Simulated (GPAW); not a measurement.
## Mo chain with one H atom in line: current against bias, fitted and tested on a withheld row

System: Mo chain with one H atom in line, 16 Mo and 1 H in the cell. Cell as run: a = 9.000, b = 9.000, c = 36.513 Å, angles 90.0, 90.0, 90.0°, 17 atoms. From the study “Geometry or basis: what sets the conductance of a Mo chain with one H atom in line”.

Method: GPAW LCAO, PAW setups; relaxation of the junction within the symmetry of its start, lead ends held; GPAW LCAO, PAW setups; Landauer transmission from Green's functions with principal layers (ASE), zero bias (GPAW 26.7.0). Settings shared by all rows: DZP basis, PBE, grid spacing 0.2 Å, smearing width 0.1 eV, energies (-2, 2, 0.025) eV, broadening 0.0001 eV, 1×1×2 SCF mesh, 10 k-points along the leads, period 11.25 Å, temperature 300 K. The leads kept an estimated spacing and the cell its length, so the junction may be under some tension or compression. The geometry comes from the orbital basis, which tends to overbind, and kept the symmetry of the start, so a structure of lower symmetry may lie lower. The run had no spin polarisation, so a magnetic state, which chains and small molecules with open shells often have, wasn't tested. The currents use the zero-bias T(E) throughout, which holds only while the bias is small against the distance to the nearest feature.

Current through one cell, from the zero-bias transmission. not self-consistent under bias; the bias window is split evenly.

Computed values, one withheld:

```tsv
bias (V)	current (μA)
0.1	5.7
0.2	11.4
0.5	?
1	57.5
1.5	87.4
2	118.7
```

What current should the row at bias = 0.5 V hold? Fit a suitable law to the other rows.

**Law.** With a transmission fixed at zero bias and a window split evenly, the current is odd in the bias: the first term is the conductance and the next ones follow the change of the transmission across the window. In symbols, I = c1 V + c3 V³ + c5 V⁵, with current in μA.

**Fit.** Least squares on 5 rows gives c1 = 56.914, c3 = 0.58823 and c5 = 0.0051952.

```tsv
bias (V)	computed	fit	computed − fit
0.1	5.7	5.69	0.01
0.2	11.4	11.39	0.01
1	57.5	57.51	-0.01
1.5	87.4	87.40	0.00
2	118.7	118.70	0.00
```

In this fit the linear term is a conductance of 0.735 G₀ (G₀ = 77.48 μS).

**Prediction.** At bias = 0.5 V the law predicts 28.53 μA. The computed value is 28.6 μA, within one unit of its last digit of the prediction. The row lies between fitted rows, so this is an interpolation. The miss is of the size of the rounding of the printed values.

Cost of the run (GPAW, transmission, PBE, LCAO, Mo16H, 17 atoms, k-mesh 1×1×2, basis dzp, transverse mesh 1×1): 5 min of wall time on 1 thread of Arm Neoverse V1, shared host.

[Logs are printed without paths, hosts, clocks, repeated set-up lines and the standing remarks that a program may print on its own settings, such as how far it seeks lower states.]

[Hosts, paths, dates, database ids (printed as entryN), source tags and the programs' standing remarks are cut or masked in the printed files.]
